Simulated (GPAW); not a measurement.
## Screening of a field by OH/Ta(110)

Aim: the dipole that a field along the normal induces in OH/Ta(110).

Program: GPAW 26.7.0. Level of theory: GPAW, PAW setups; slab in vacuum, relaxation, in the first sound run; inputs show where later runs differ. Results are calculated unless marked as measured.

This is a report of a sequence of runs, with most program output left out.

### 1. The structure

The cell holds 6 atoms: 4 Ta, 1 O and 1 H. Its edges and angles: a = 2.867 Å, b = 2.867 Å, c = 28.362 Å, α = 90.0°, β = 90.0°, γ = 70.5°. Vacuum lies along c.

### 2. Relaxation

The atoms are relaxed first, since the surface dipole, and with it the work function, follows the positions of the outer layers. The lowest 2 atoms are held at bulk positions and keep their forces.

The input, run.py:

```python
import json
import numpy as np
from ase import Atoms
from ase.constraints import FixAtoms
from ase.optimize import BFGS
from gpaw import GPAW, PW

slab = Atoms(
    ['Ta', 'Ta', 'Ta', 'Ta', 'O', 'H'],
    positions=[
        [0.00000, 0.00000, 9.00000],
        [2.34052, 0.00000, 11.34052],
        [0.00000, 0.00000, 13.68105],
        [2.34052, 0.00000, 16.02157],
        [2.34052, 0.00000, 18.38157],
        [2.34052, 0.00000, 19.36157]],
    cell=[[2.34052, -1.655, 0.0], [2.34052, 1.655, 0.0], [0.0, 0.0, 28.36157]],
    pbc=[True, True, False])

slab.calc = GPAW(mode=PW(500), xc='PBE', kpts={'size': (12, 12, 1), 'gamma': True},
                 occupations={'name': 'fermi-dirac', 'width': 0.1}, nbands='160%',
                 convergence={'density': 1e-05}, maxiter=200,
                 poissonsolver={'dipolelayer': 'xy'},
                 symmetry={'tolerance': 1e-3, 'extra_ids': [1, 1, 0, 0, 0, 0]}, txt='slab.txt')
result = {}
slab.set_constraint(FixAtoms([0, 1]))
path = []
opt = BFGS(slab, maxstep=0.2)
opt.attach(lambda: path.append((slab.get_potential_energy(), slab.positions.tolist(), slab.get_forces().tolist())))
result['relaxed'] = bool(opt.run(fmax=0.03, steps=40))
result['path'] = path
energy = slab.get_potential_energy()
fermi = slab.calc.get_fermi_level()
v = slab.calc.get_electrostatic_potential().mean((0, 1)) - fermi
n = slab.calc.get_pseudo_density().mean((0, 1))
L = slab.cell[2, 2]
z = np.arange(len(v)) * L / len(v)
low, high = slab.positions[:, 2].min(), slab.positions[:, 2].max()
below, above = np.interp([low - 6.8, high + 6.8], z, v)
slopes = [np.interp(x, z, np.gradient(v, z)) for x in (low - 6.8, high + 6.8)]
eps = np.array([[slab.calc.get_eigenvalues(k, s) for k in range(len(slab.calc.get_ibz_k_points()))]
                for s in range(slab.calc.get_number_of_spins())]) - fermi
top, bottom = eps[eps < 0].max(), eps[eps > 0].min()
dipole = slab.get_dipole_moment()[2]
print(f'energy {energy:.4f} eV, Fermi level {fermi:.4f} eV, dipole {dipole:.5f} e A')
print(f'potential 6.8 A off the faces, from the Fermi level: lower {below:.4f} eV, upper {above:.4f} eV')
print(f'slope of the potential there: lower {slopes[0]:.5f}, upper {slopes[1]:.5f} eV/A')
print(f'nearest levels on the mesh: {top:.4f} and {bottom:.4f} eV')
print('magnetic moment', round(slab.get_magnetic_moment(), 3))
result.update(energy=energy, fermi=fermi, dipole=dipole, below=below, above=above, slopes=slopes, edges=[top, bottom],
              z=z.tolist(), v=v.tolist(), n=n.tolist(), positions=slab.positions.tolist(),
              forces=slab.get_forces(apply_constraint=False).tolist(), moments=slab.get_magnetic_moments().tolist())
json.dump(result, open('result.json', 'w'))
```

Launch:

```console
> OMP_NUM_THREADS=1 OPENBLAS_NUM_THREADS=1 python run.py
```

The job ended after 2.2 h (1 thread of Arm Neoverse V1, shared host; peak memory 0.45 GiB).

Relaxation path:

```csv
step,energy less that of the first step (eV),largest force (eV/Å)
1,0.0000,3.8945
2,-0.3825,4.1211
3,-1.1702,4.2851
4,-1.3017,3.6188
5,-1.2621,5.7060
6,-1.4874,1.4583
7,-1.5084,0.4828
8,-1.5127,0.5231
9,-1.5172,0.4272
10,-1.5247,0.3882
11,-1.5311,0.2559
12,-1.5345,0.3180
13,-1.5378,0.3667
14,-1.5432,0.3579
15,-1.5531,0.4080
16,-1.5639,0.3320
17,-1.5716,0.0898
18,-1.5409,0.5172
19,-1.5738,0.0708
20,-1.5741,0.0463
21,-1.5742,0.0252
```

The atoms that moved most (Å):

```csv
atom,dx,dy,dz,length
H6,0.000,0.000,-0.428,0.428
O5,0.000,0.000,-0.415,0.415
Ta4,0.000,0.000,0.058,0.058
Ta3,0.000,0.000,-0.038,0.038
```

The relaxed structure:

```
Ta O H
1.0
     2.34052   -1.65500    0.00000
     2.34052    1.65500    0.00000
     0.00000    0.00000   28.36157
Ta O H
4 1 1
Direct
  0.00000 0.00000 0.31733
  0.50000 0.50000 0.39986
  0.00000 0.00000 0.48102
  0.50000 0.50000 0.56696
  0.50000 0.50000 0.63350
  0.50000 0.50000 0.66759
```

This step gave:

- dipole along the normal: 0.1346 e·Å
- levels nearest the Fermi level on the mesh: -0.004242, 0.02097 eV from the Fermi level
- upper work function: 1.651 eV
- lower work function: 4.789 eV

The electrostatic potential energy of an electron (without an applied field's), less the Fermi level, planar mean oscillates, so the rows of the table below give means over windows of 2.46 Å about each position, cut where the curve ends. Its maxima inside the range that stand out by 2 % of the span (Å: eV): 3.4: 4.79, 10.1: -1.35, 12.4: -1.61, 14.9: -0.756, 17.4: 0.410, 18.6: 0.779. Its minima: 9.0: -25.3, 11.4: -25.1, 13.6: -25.0, 16.1: -25.8, 17.9: -8.35, 19.0: -0.693.

Table of electrostatic potential energy of an electron (without an applied field's), less the Fermi level, planar mean by z; means over each step:

z (Å), electrostatic potential energy of an electron (without an applied field's), less the Fermi level, planar mean (eV) and a bar from the least value:
```
     1.23        4.7 ##############################
     3.69        4.8 ##############################
     6.15        4.5 #############################
     8.61      -10.6 ##
    11.07      -11.3 #
    13.53      -11.2 #
    15.99      -11.7 
    18.45       -1.5 ###################
    20.91        1.5 ########################
    23.37        1.6 ########################
    25.83        1.7 ########################
```

The pseudo valence density, planar mean oscillates, so the rows of the table below give means over windows of 2.32 Å about each position, cut where the curve ends. Its maxima inside the range that stand out by 2 % of the span (Å: e/Å³): 9.1: 1.48, 11.4: 1.49, 13.7: 1.49, 16.0: 1.50, 17.9: 0.933. Its minima: 10.2: 0.279, 12.5: 0.288, 14.9: 0.246, 17.2: 0.237.

Pseudo valence density, planar mean against z; means over each step:

```csv
z (Å),"pseudo valence density, planar mean (e/Å³)"
3.48,1.6e-5
5.80,0.00359
8.12,0.518
10.44,0.713
12.76,0.732
15.08,0.665
17.40,0.589
19.72,0.0619
22.04,2.4e-4
24.36,1.4e-5
```

The relaxation lowered the energy of the cell by 1.57 eV (energies extrapolated to zero smearing; the optimiser's log prints free energies). The largest force left on a free atom is 0.025 eV/Å.

### 3. The slab's potential

The work function is the vacuum plateau of the electrostatic potential less the Fermi level; a dipole layer lets the two faces have plateaus of their own.

This step: GPAW, PAW setups; slab in vacuum (GPAW 26.7.0).

run.py: that of step 2 with these lines changed.

```diff
@@ -3,4 +3,2 @@
 from ase import Atoms
-from ase.constraints import FixAtoms
-from ase.optimize import BFGS
 from gpaw import GPAW, PW
@@ -11,7 +9,7 @@
         [0.00000, 0.00000, 9.00000],
-        [2.34052, 0.00000, 11.34052],
-        [0.00000, 0.00000, 13.68105],
-        [2.34052, 0.00000, 16.02157],
-        [2.34052, 0.00000, 18.38157],
-        [2.34052, 0.00000, 19.36157]],
+        [2.34052, -0.00000, 11.34052],
+        [0.00000, 0.00000, 13.64262],
+        [2.34052, -0.00000, 16.07976],
+        [2.34052, -0.00000, 17.96695],
+        [2.34052, -0.00000, 18.93379]],
     cell=[[2.34052, -1.655, 0.0], [2.34052, 1.655, 0.0], [0.0, 0.0, 28.36157]],
@@ -23,10 +21,4 @@
                  poissonsolver={'dipolelayer': 'xy'},
-                 symmetry={'tolerance': 1e-3, 'extra_ids': [1, 1, 0, 0, 0, 0]}, txt='slab.txt')
+                 symmetry={'tolerance': 1e-3}, txt='slab.txt')
 result = {}
-slab.set_constraint(FixAtoms([0, 1]))
-path = []
-opt = BFGS(slab, maxstep=0.2)
-opt.attach(lambda: path.append((slab.get_potential_energy(), slab.positions.tolist(), slab.get_forces().tolist())))
-result['relaxed'] = bool(opt.run(fmax=0.03, steps=40))
-result['path'] = path
 energy = slab.get_potential_energy()
```

Elapsed: 6.5 min, on 1 thread; peak memory 0.44 GiB.

This step gave:

| Property | Result |
| --- | --- |
| levels nearest the Fermi level on the mesh | -0.004244, 0.02096 eV from the Fermi level |

The electrostatic potential energy of an electron (without an applied field's), less the Fermi level, planar mean oscillates, so the rows of the table below give means over windows of 2.46 Å about each position, cut where the curve ends. Its maxima inside the range that stand out by 2 % of the span (Å: eV): 3.4: 4.79, 10.1: -1.35, 12.4: -1.61, 14.9: -0.756, 17.4: 0.410, 18.6: 0.779. Its minima: 9.0: -25.3, 11.4: -25.1, 13.6: -25.0, 16.1: -25.8, 17.9: -8.35, 19.0: -0.693.

Electrostatic potential energy of an electron (without an applied field's), less the Fermi level, planar mean against z; means over each step:

```csv
z (Å),"electrostatic potential energy of an electron (without an applied field's), less the Fermi level, planar mean (eV)"
1.23,4.67
3.69,4.79
6.15,4.49
8.61,-10.6
11.07,-11.3
13.53,-11.2
15.99,-11.7
18.45,-1.48
20.91,1.52
23.37,1.64
25.83,1.65
```

The pseudo valence density, planar mean oscillates, so the rows of the table below give means over windows of 2.32 Å about each position, cut where the curve ends. Its maxima inside the range that stand out by 2 % of the span (Å: e/Å³): 9.1: 1.48, 11.4: 1.49, 13.7: 1.49, 16.0: 1.50, 17.9: 0.933. Its minima: 10.2: 0.279, 12.5: 0.288, 14.9: 0.246, 17.2: 0.237.

The pseudo valence density, planar mean by z; means over each step:

```csv
z (Å),"pseudo valence density, planar mean (e/Å³)"
3.48,1.6e-5
5.80,0.00359
8.12,0.518
10.44,0.713
12.76,0.732
15.08,0.665
17.40,0.589
19.72,0.0619
22.04,2.4e-4
24.36,1.4e-5
```

Force by atom:

```csv
atom,x (eV/Å),y (eV/Å),z (eV/Å),size
Ta1,0.000,0.000,0.313,0.313
Ta2,0.000,0.000,-0.382,0.382
Ta3,0.000,0.000,0.010,0.010
Ta4,0.000,0.000,0.025,0.025
O5,0.000,0.000,-0.012,0.012
H6,0.000,0.000,-0.015,0.015
```

The potential is flat to 9.2e-4 eV/Å where it is read, so the vacuum is wide enough.

### 4. In a field

A uniform field along the normal polarises the slab; the atoms stay fixed, so this is the electronic response alone.

run.py: that of step 3 with these lines changed.

```diff
@@ -4,2 +4,3 @@
 from gpaw import GPAW, PW
+from gpaw.external import ConstantElectricField
 
@@ -21,2 +22,3 @@
                  poissonsolver={'dipolelayer': 'xy'},
+                 external=ConstantElectricField(-0.2, [0, 0, 1]),
                  symmetry={'tolerance': 1e-3}, txt='slab.txt')
```

Wall time 11 min (1 thread); peak memory 0.7 GiB.

Numbers from this step:

```yaml
dipole_along_the_normal: 0.004247 e·Å
levels_nearest_the_fermi_level_on_the_mesh: -0.004844, 0.02253 eV from the Fermi level
potential_below_the_slab_the_applied_field_s_own_ramp_left_out: 3.330 eV from the Fermi level
potential_above_the_slab_the_applied_field_s_own_ramp_left_out: 3.223 eV from the Fermi level
```

The electrostatic potential energy of an electron (without an applied field's), less the Fermi level, planar mean oscillates, so the rows of the table below give means over windows of 2.41 Å about each position, cut where the curve ends. Its maxima inside the range that stand out by 2 % of the span (Å: eV): 10.1: -2.16, 12.5: -1.95, 14.9: -0.624, 17.4: 1.05, 18.6: 1.69. Its minima: 9.0: -26.4, 11.4: -25.7, 13.6: -25.2, 16.1: -25.4, 17.9: -7.59, 19.0: 0.301.

The electrostatic potential energy of an electron (without an applied field's), less the Fermi level, planar mean by z; means over each step:

z (Å), electrostatic potential energy of an electron (without an applied field's), less the Fermi level, planar mean (eV) and a bar from the least value:
```
     1.21        3.3 ##############################
     3.62        3.3 ##############################
     6.03        3.1 ##############################
     8.44      -11.3 ##
    10.85      -12.3 
    13.26      -11.8 #
    15.67      -11.5 ##
    18.08       -1.3 #####################
    20.48        2.7 #############################
    22.90        3.1 ##############################
    25.30        3.2 ##############################
    27.72        3.2 ##############################
```

Force by atom:

```csv
atom,x (eV/Å),y (eV/Å),z (eV/Å),size
Ta1,0.000,0.000,0.316,0.316
Ta2,0.000,0.000,-0.389,0.389
Ta3,0.000,0.000,0.020,0.020
Ta4,0.000,0.000,0.040,0.040
O5,0.000,0.000,-0.056,0.056
H6,0.000,0.000,0.009,0.009
```

The dipole is now 0.00425 e Å, against 0.13 in the run without a field.

### 5. Field on

run.py: that of step 4 with these lines changed.

```diff
@@ -22,3 +22,3 @@
                  poissonsolver={'dipolelayer': 'xy'},
-                 external=ConstantElectricField(-0.2, [0, 0, 1]),
+                 external=ConstantElectricField(-0.1, [0, 0, 1]),
                  symmetry={'tolerance': 1e-3}, txt='slab.txt')
```

The job ended after 12 min (1 thread; peak memory 0.7 GiB).

Numbers from this step:

- dipole along the normal: 0.07260 e·Å
- levels nearest the Fermi level on the mesh: -0.004761, 0.02167 eV from the Fermi level
- potential below the slab, the applied field's own ramp left out: 4.058 eV from the Fermi level
- potential above the slab, the applied field's own ramp left out: 2.359 eV from the Fermi level

The electrostatic potential energy of an electron (without an applied field's), less the Fermi level, planar mean oscillates, so the rows of the table below give means over windows of 2.41 Å about each position, cut where the curve ends. Its maxima inside the range that stand out by 2 % of the span (Å: eV): 3.4: 4.06, 10.1: -1.76, 12.5: -1.79, 14.9: -0.690, 17.4: 0.730, 18.6: 1.23. Its minima: 9.0: -25.9, 11.4: -25.4, 13.6: -25.1, 16.1: -25.6, 17.9: -7.97, 19.0: -0.202.

Electrostatic potential energy of an electron (without an applied field's), less the Fermi level, planar mean against z; means over each step:

```csv
z (Å),"electrostatic potential energy of an electron (without an applied field's), less the Fermi level, planar mean (eV)"
1.21,3.99
3.62,4.06
6.03,3.85
8.44,-10.7
10.85,-12.0
13.26,-11.7
15.67,-11.6
18.08,-1.66
20.48,1.99
22.90,2.33
25.30,2.36
27.72,2.41
```

Force by atom:

```csv
atom,x (eV/Å),y (eV/Å),z (eV/Å),size
Ta1,0.000,0.000,0.316,0.316
Ta2,0.000,0.000,-0.386,0.386
Ta3,0.000,0.000,0.015,0.015
Ta4,0.000,0.000,0.028,0.028
O5,0.000,0.000,-0.031,0.031
H6,0.000,0.000,-0.002,0.002
```

The dipole is now 0.0726 e Å, against 0.13 in the run without a field.

### 6. Field on

run.py: that of step 5 with these lines changed.

```diff
@@ -22,3 +22,3 @@
                  poissonsolver={'dipolelayer': 'xy'},
-                 external=ConstantElectricField(-0.1, [0, 0, 1]),
+                 external=ConstantElectricField(-0.05, [0, 0, 1]),
                  symmetry={'tolerance': 1e-3}, txt='slab.txt')
```

It took 11 min on 1 thread; peak memory 0.7 GiB.

### 7. Field on

run.py: that of step 6 with these lines changed.

```diff
@@ -22,3 +22,3 @@
                  poissonsolver={'dipolelayer': 'xy'},
-                 external=ConstantElectricField(-0.05, [0, 0, 1]),
+                 external=ConstantElectricField(0.05, [0, 0, 1]),
                  symmetry={'tolerance': 1e-3}, txt='slab.txt')
```

Run time: 11 min. Hardware: 1 thread; peak memory 0.7 GiB.

### 8. In a field

run.py: that of step 7 with these lines changed.

```diff
@@ -22,3 +22,3 @@
                  poissonsolver={'dipolelayer': 'xy'},
-                 external=ConstantElectricField(0.05, [0, 0, 1]),
+                 external=ConstantElectricField(0.1, [0, 0, 1]),
                  symmetry={'tolerance': 1e-3}, txt='slab.txt')
```

The job ended after 9.3 min (1 thread; peak memory 0.7 GiB).

The dipole is now 0.192 e Å, against 0.13 in the run without a field.

### 9. In a field

run.py: that of step 8 with these lines changed.

```diff
@@ -22,3 +22,3 @@
                  poissonsolver={'dipolelayer': 'xy'},
-                 external=ConstantElectricField(0.1, [0, 0, 1]),
+                 external=ConstantElectricField(0.2, [0, 0, 1]),
                  symmetry={'tolerance': 1e-3}, txt='slab.txt')
```

The job ended after 9.8 min (1 thread; peak memory 0.7 GiB).

The dipole is now 0.248 e Å, against 0.13 in the run without a field.

### 10. Field on

run.py: that of step 9 with these lines changed.

```diff
@@ -22,3 +22,3 @@
                  poissonsolver={'dipolelayer': 'xy'},
-                 external=ConstantElectricField(0.2, [0, 0, 1]),
+                 external=ConstantElectricField(0.3, [0, 0, 1]),
                  symmetry={'tolerance': 1e-3}, txt='slab.txt')
```

The job ended after 11 min (1 thread; peak memory 0.7 GiB).

The electrostatic potential energy of an electron (without an applied field's), less the Fermi level, planar mean oscillates, so the rows of the table below give means over windows of 2.46 Å about each position, cut where the curve ends. Its maxima inside the range that stand out by 2 % of the span (Å: eV): 3.0: 7.00, 10.1: -0.138, 12.4: -1.09, 14.9: -0.957, 17.4: -0.525, 18.6: -0.522. Its minima: 9.0: -23.8, 11.4: -24.3, 13.6: -24.9, 16.1: -26.3, 17.9: -9.46, 19.0: -2.10.

Electrostatic potential energy of an electron (without an applied field's), less the Fermi level, planar mean against z; means over each step:

```csv
z (Å),"electrostatic potential energy of an electron (without an applied field's), less the Fermi level, planar mean (eV)"
1.23,6.73
3.69,7.00
6.15,6.66
8.61,-8.94
11.07,-10.4
13.53,-11.0
15.99,-12.2
18.45,-2.72
20.91,-0.148
23.37,-0.0871
25.83,-0.0843
```

The dipole is now 0.303 e Å, against 0.13 in the run without a field.

### 11. The series

The members are put on one axis.

This step: induced dipole against applied field (GPAW 26.7.0).

Table of dipole along the normal by field:

```csv
field (V/Å),dipole along the normal (e·Å)
-0.200,0.00425
-0.100,0.0726
-0.050,0.104
0.000,0.135
0.050,0.164
0.100,0.192
0.200,0.248
0.300,0.303
```

### 12. Summary of results

| Item | Value |
| --- | --- |
| work function, upper and lower face | 1.651 and 4.789 eV |
| dipole along the normal | 0.135 e Å |
| induced dipole per field | 0.593 e Å per V/Å |
| out-of-plane polarisability per area, α/(ε0 A) | 13.9 Å |

The field induces 0.593 e Å per V/Å, a polarisable thickness α/(ε0 A) of 13.9 Å beside 9.93 Å between the outermost nuclei. A perfect conductor would give the distance between its two image planes; a dielectric of thickness t gives t(1 - 1/ε). The two faces differ by 3.1 eV, the step that the slab's dipole makes (e p/(ε0 A) gives 3.1 eV), so the dipole layer is needed. The induced dipole bends away from a line at the larger fields. A step this large can push the bands of the two faces into overlap; where that closed the gap, the step is pinned by the semilocal gap, which is too small. The cell of 7.75 Å² holds one OH, started on one chosen site; other sites and coverages weren't tried. The in-plane lattice was kept as typed, which isn't the functional's own and leaves some strain; spin-orbit coupling and temperature are left out.

[Logs are printed without paths, hosts, clocks, repeated set-up lines and the standing remarks that a program may print on its own settings, such as how far it seeks lower states.]

[Hosts, paths, dates, database ids (printed as entryN), source tags and the programs' standing remarks are cut or masked in the printed files.]
